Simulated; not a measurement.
# NiO2 monolayer (1T): phonon inputs changed, part 2 of 2

Aim: a phonon run on NiO2 monolayer (1T) at the usual settings, then tests of other inputs against it.

DFT PBEsol, scalar-relativistic, plane waves, PAW; PAW set soft_1.

So far, highest frequency on the path or at a solved wavevector (cm⁻¹): step 3 (response at finite wavevector) 659.

### 4. Test: Raman on, field off

The change under test: Raman on, field off. Against the base run the input also has no q mesh and a cap on SCF iterations.

This step: DFT PBEsol, scalar-relativistic, plane waves, PAW.

Input file input.yaml:

```yaml
crystal:
  lattice:
    - [2.783506459, 0.0, 0.0]
    - [-1.3917532295, 2.4105873051, 0.0]
    - [0.0, 0.0, 28.308]
  atoms:
    - { symbol: Ni, position: [0.0, 0.0, 0.3532570298] }
    - { symbol: O, position: [0.3333333333, 0.6666666667, 0.3862285561] }
    - { symbol: O, position: [0.6666666667, 0.3333333333, 0.3202855036] }
  periodic: [true, true, false]
kpoints:
  mp_grid: { grid: [12, 12, 1] }
hamiltonian:
  xc: pbesol
  pseudopotentials: { kind: paw, paw: { folder: soft_1 }, xc_functional: pbe }
scf:
  occupations: { method: fixed }
  max_iter: 60
output:
  eigenvalues: true
phonons:
  method: dfpt
  dielectric: false
  raman: true
```

Started as:

```
$ dft run input.yaml --threads 8 --pin off --max-ram 16384MiB --backend cpu --events-out ev --progress --plain --runs-dir out
```

Numbers of over 12 decimals in the logs are rounded to 6 here.

Output:

```text
Error: invalid value for `phonons.raman`: set without dielectric: true under method: dfpt — Raman tensors are formed of the response to a field; remove raman, or set dielectric: true
```

Run time: 0.02 s. Hardware: 8 threads of Arm Neoverse V2, shared host; peak memory 0.033 GiB.

The program refused the input before any cycle.

The program's message: “Error: invalid value for `phonons.raman`: set without dielectric: true under method: dfpt — Raman tensors are formed of the response to a field; remove raman, or set dielectric: true”

The fault put into the input: Raman tensors without the field response.

### 5. Test: Methfessel-Paxton smearing 0.05 eV

The change under test: Methfessel-Paxton smearing 0.05 eV. Smearing changes how the states near the Fermi level or the gap screen a displacement. Against the base run the input also has a 2×2×1 q mesh and no typed dielectric and Born tensors.

This step: DFT PBEsol, scalar-relativistic, plane waves, PAW; PAW set soft_1.

input.yaml, the sections that differ from step 4:

```yaml
scf:
  occupations: { method: methfessel_paxton, width: 0.05 }
phonons:
  method: dfpt
  qmesh: [2, 2, 1]
  temperatures: { t_max: 1000, t_step: 50 }
  qpath:
    path:
      - [0.0, 0.0, 0.0]
      - [0.5, 0.0, 0.0]
      - [0.33333333, 0.33333333, 0.0]
      - [0.0, 0.0, 0.0]
    npoints: 10
# crystal, kpoints, hamiltonian, output: as in step 4
```

Output:

```text
[...]
Crystal: 3 atoms, lattice volume = 189.943 Å³
Basis set: ecut = 420 eV, 3755 PW (Γ), exchange–correlation on 40×40×384 points (8 copies of the dense FFT grid, shifted against one another)
Bands: 19, of which v1, the nominal top of the filled ones, is band 15 counted from 1 (14 counted from 0)
Symmetry: 12 space group operations
k-points: 19 of 144 (irreducible under 6 space group operations, time reversal used)
[...]
SCF iter   1: F=—  HF=-6925.276728 eV  |F-HF|=—  |Δ(HF+E_count)|=         —  Δρ=8.93e-2  dr2=1.06e1  ethr=3.10e-3  ⟨swp⟩=11.4  Hψ=2717  notcnv=0
[...]
SCF iter  13: F=-6923.841797 eV  HF=-6923.841797 eV  |F-HF|=3.55e-11  |Δ(HF+E_count)|=  2.73e-11  S|Δr|=    0.00e0  Δρ=3.98e-8  dr2=3.23e-12  ethr=1.00e-12  ⟨swp⟩=14.3  Hψ=2780  notcnv=0
SCF 1 converged in 13 iterations: F = -6923.841797 eV  dr2 = 3.23e-12
[...]
SCF converged after 13 iterations
Stability not checked: this state was not tested for a lower state beside it, because cold or Methfessel-Paxton smearing, or corrected tetrahedra, fill the levels in a way that the test cannot read (fill_not_monotonic; see scf.lower_state_search)
Free energy (F): -6923.841797 eV
[...]
Internal energy: -6923.841797 eV  (E = F + TS)
E sigma→0 (E₀):  -6923.841797 eV
Fermi energy:    -7.401848 eV
Step filling:    the computed levels leave a gap of 1.3029 eV = 26.1 smearing widths at the electron count; against every level under it full and every level over it empty, smearing changes F+E_penalty+E_count by +2.18e-74 meV and its σ→0 estimate by -1.84e-72 meV
[...]
--- Band table (eV; the first three rows and the last of 19) ---
  k-point 0: bands = [... 11 lower, -9.3853, -9.0460, -9.0460, -8.1248, -5.5946, -5.5946, -0.6929, -0.2641]
  k-point 1: bands = [... 11 lower, -9.2445, -9.1409, -8.8936, -8.0646, -5.8370, -5.6515, -0.4655, -0.0923]
  k-point 2: bands = [... 11 lower, -9.3367, -8.8412, -8.7102, -8.0736, -6.3868, -5.7686, 0.1526, 0.4146]
  k-point 18: bands = [... 11 lower, -10.8443, -9.7453, -8.6794, -8.6794, -6.3877, -6.3877, 6.5023, 6.6225]
[...]
ASR residual: 6.618e-5 → 0.000e0 eV/Å²; symmetrization residual: 4.324e-6 eV/Å²
[...]
ASR residual per site (eV/Å²): 6.62e-5 3.99e-5 3.57e-5
  Γ frequencies (cm⁻¹): 0.00 0.00 0.00 496.66 496.66 571.47 578.94 578.94 659.35
--- Phonons (arbitrary-q DFPT): 2 irreducible q on the 2×2×1 mesh ---
[...]
interpolated dispersion: 31 rows × 9 modes
[...]
```

The job ended after 33 s (8 threads; peak memory 0.98 GiB).

Numbers from this step:

```
sum-rule residual before enforcement                       : 6.62e-5 eV/Å²
mean frequency                                             : 457.8 cm⁻¹
lowest mode on the q mesh (acoustic modes at Γ apart)      : 238.9 cm⁻¹
edges of the widest gap between branches, on path and mesh : 525, 560.3 cm⁻¹
```

Frequencies (cm⁻¹) solved at each irreducible wavevector; negative means imaginary. Frequencies by wavevector, by row:

```
q in reciprocal lattice units  star  mode 1  mode 2  mode 3  mode 4  mode 5  mode 6  mode 7  mode 8  mode 9
                        0 0 0     1       0       0       0   496.7   496.7   571.5   578.9   578.9   659.4
                     0 -0.5 0     3   238.9   301.5   443.9   455.6   468.8   570.8   579.2   585.8   630.1
```

Without the LO-TO term. Patterns of degenerate modes are one choice out of their space. The modes at Γ (shares of kinetic energy by element, %):

```
mode  frequency (cm⁻¹)  symmetry  Ni %  O %
   1               0.0  acoustic    65   35
   2               0.0  acoustic    65   35
   3               0.0  acoustic    65   35
   4             496.7        Eg     0  100
   5             496.7        Eg     0  100
   6             571.5       A1g     0  100
   7             578.9        Eu    35   65
   8             578.9        Eu    35   65
   9             659.4       A2u    35   65
```

With Methfessel-Paxton smearing 0.05 eV the modes at Γ move by less than 0.1 cm⁻¹. The gap is many times the width, so the smearing changes the occupations by next to nothing.

### 6. Test: cold smearing 0.2 eV

The change under test: cold smearing 0.2 eV. Against the base run the input also has a 2×2×1 q mesh and no typed dielectric and Born tensors.

The program narrowed the width to 0.173 eV.

Changes to input.yaml since step 5:

```diff
@@ -16,3 +16,3 @@
 scf:
-  occupations: { method: methfessel_paxton, width: 0.05 }
+  occupations: { method: cold, width: 0.2 }
 output:
```

Output:

```text
[...]
Crystal: 3 atoms, lattice volume = 189.943 Å³
Basis set: ecut = 420 eV, 3755 PW (Γ), exchange–correlation on 40×40×384 points (8 copies of the dense FFT grid, shifted against one another)
Bands: 19, of which v1, the nominal top of the filled ones, is band 15 counted from 1 (14 counted from 0)
Symmetry: 12 space group operations
k-points: 19 of 144 (irreducible under 6 space group operations, time reversal used)
[...]
SCF iter   1: F=—  HF=-6925.276711 eV  |F-HF|=—  |Δ(HF+E_count)|=         —  Δρ=8.93e-2  dr2=1.06e1  ethr=3.10e-3  ⟨swp⟩=9.5  Hψ=2522  notcnv=0
[...]
SCF iter  17: F=-6923.841797 eV  HF=-6923.841797 eV  |F-HF|=9.09e-13  |Δ(HF+E_count)|=  2.67e-10  S|Δr|=  1.74e-11  Δρ=5.00e-8  dr2=4.35e-12  ethr=1.00e-12  ⟨swp⟩=8.8  Hψ=2730  notcnv=0
SCF 1 converged in 17 iterations: F = -6923.841797 eV  dr2 = 4.35e-12
[...]
SCF converged after 17 iterations
[...]
Free energy (F): -6923.841797 eV
F+E_penalty+E_count: -6923.841797 eV  (lagrangian_ev)
[...]
Internal energy: -6923.841797 eV  (E = F + TS)
E sigma→0 (E₀):  -6923.841797 eV
Fermi energy:    -7.276254 eV
Smearing:        width narrowed from 0.2000 eV (input) to 0.1730 eV after iteration 13, whose occupations did not sum to the number of electrons (Fermi level in a gap)
[...]
--- Band table (eV; the first three rows and the last of 19) ---
  k-point 0: bands = [... 11 lower, -9.3853, -9.0460, -9.0460, -8.1247, -5.5946, -5.5946, -0.6929, -0.2640]
  k-point 1: bands = [... 11 lower, -9.2445, -9.1409, -8.8936, -8.0646, -5.8370, -5.6515, -0.4654, -0.0922]
  k-point 2: bands = [... 11 lower, -9.3367, -8.8412, -8.7102, -8.0736, -6.3868, -5.7686, 0.1527, 0.4147]
  k-point 18: bands = [... 11 lower, -10.8443, -9.7453, -8.6794, -8.6794, -6.3877, -6.3877, 6.5023, 6.6225]
[...]
ASR residual: 7.762e-5 → 0.000e0 eV/Å²; symmetrization residual: 4.306e-6 eV/Å²
[...]
ASR residual per site (eV/Å²): 7.76e-5 3.57e-5 3.49e-5
  Γ frequencies (cm⁻¹): 0.00 0.00 0.00 496.66 496.66 571.47 578.94 578.94 659.35
--- Phonons (arbitrary-q DFPT): 2 irreducible q on the 2×2×1 mesh ---
[...]
interpolated dispersion: 31 rows × 9 modes
[...]
```

The job ended after 33 s (8 threads; peak memory 0.97 GiB; 4.1 min of CPU time).

This step gave:

- sum-rule residual before enforcement: 7.76e-5 eV/Å²
- mean frequency: 457.9 cm⁻¹

Frequencies (cm⁻¹) solved at each irreducible wavevector; negative means imaginary. Frequencies by wavevector, by row:

```
q in reciprocal lattice units  star  mode 1  mode 2  mode 3  mode 4  mode 5  mode 6  mode 7  mode 8  mode 9
                        0 0 0     1       0       0       0   496.7   496.7   571.5   578.9   578.9   659.4
                     0 -0.5 0     3   238.9   301.5   443.9   455.6   468.8   570.8   579.2   585.8   630.1
```

Without the LO-TO term. Patterns of degenerate modes are one choice out of their space. The modes at Γ (shares of kinetic energy by element, %):

```
mode  frequency (cm⁻¹)  symmetry  Ni %  O %
   1               0.0  acoustic    65   35
   2               0.0  acoustic    65   35
   3               0.0  acoustic    65   35
   4             496.7        Eg     0  100
   5             496.7        Eg     0  100
   6             571.5       A1g     0  100
   7             578.9        Eu    35   65
   8             578.9        Eu    35   65
   9             659.4       A2u    35   65
```

With cold smearing 0.2 eV the modes at Γ move by less than 0.1 cm⁻¹.

### 7. Outcome

```
highest optical mode at the zone centre (no LO-TO term), base                               : 659 cm⁻¹
lowest optical zone-centre mode, base                                                       : 497 cm⁻¹
highest optical mode at the zone centre (no LO-TO term), Methfessel-Paxton smearing 0.05 eV : 659 cm⁻¹
lowest optical zone-centre mode, Methfessel-Paxton smearing 0.05 eV                         : 497 cm⁻¹
highest optical mode at the zone centre (no LO-TO term), cold smearing 0.2 eV               : 659 cm⁻¹
lowest optical zone-centre mode, cold smearing 0.2 eV                                       : 497 cm⁻¹
```

What this shows: With Raman on, field off the run was refused at the start: Raman tensors without the field response. With Methfessel-Paxton smearing 0.05 eV the modes at Γ move by less than 0.1 cm⁻¹. The gap is many times the width, so the smearing changes the occupations by next to nothing. With cold smearing 0.2 eV the modes at Γ move by less than 0.1 cm⁻¹. In a sheet or slab the interpolated bending branch near Γ is rough, since the rotational sum rule isn't imposed. Dielectric tensors refer to the cell with its vacuum. The PAW files were made for PBE and serve the other functionals too. The starting cell was built on a prototype and not taken from a measurement. These are harmonic frequencies at zero temperature: anharmonic shifts, linewidths and thermal expansion are left out.

[Logs are printed without paths, hosts, clocks, repeated set-up lines and the standing remarks that a program may print on its own settings, such as how far it seeks lower states.]

[Hosts, paths, dates, database ids (printed as entryN), source tags and the programs' standing remarks are cut or masked in the printed files.]
